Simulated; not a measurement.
Records of electronic-structure calculations.

**Phonons of Au-Al-Au stack of (100) layers**

The cell holds 3 atoms: 2 Au and 1 Al. Its edges and angles: a = 2.889 Å, b = 2.889 Å, c = 31.900 Å, α = 90.0°, β = 90.0°, γ = 90.0°. Vacuum lies along c.

```xyz
3
Lattice="2.8891 0.0000 0.0000 0.0000 2.8891 0.0000 0.0000 0.0000 31.9000" Properties=species:S:1:pos:R:3
Au    0.0000    0.0000    5.8487
Al    1.4446    1.4446    7.5250
Au    0.0000    0.0000    9.2013
```

```yaml
method: DFT PBEsol, scalar-relativistic, plane waves, PAW; PAW set soft_1
program: unnamed code
settings_of_one_run: cutoff 420 eV, 8×8×1 k-mesh, Methfessel-Paxton occupations, smearing width 0.2 eV, 2×2×1 q-mesh, PAW set soft 1
cost: 7 runs, 3.4 min in all on 8 threads of Arm Neoverse V2, shared host (the runs of this entry)
notes: Values taken over the cell’s volume include its vacuum. The program’s warnings: symmetry narrowed by fft grid and vibrations at or below zero. No spin–orbit coupling, which matters for Au. The structure is a hand-built model. The structure was built by hand as an ordered model, and its stability against other phases was not tested.
phonon_run_of_the_rows_without_a_label_of_their_own: PBEsol, q 2×2×1, k 8×8×1
softest_mode_on_the_q_mesh: 51 cm⁻¹ at q = (0, 0, 0)
highest_frequency_solved_or_plainly_interpolated: 366 cm⁻¹
```

No coupling constant or resistivity was obtained: no scattering run finished. The solved wavevectors are stable, but 2.3 % of the interpolated modes are imaginary, so no scattering result was obtained.

[Logs are printed without paths, hosts, clocks, repeated set-up lines and the standing remarks that a program may print on its own settings, such as how far it seeks lower states.]

[Hosts, paths, dates, database ids (printed as entryN), source tags and the programs' standing remarks are cut or masked in the printed files.]
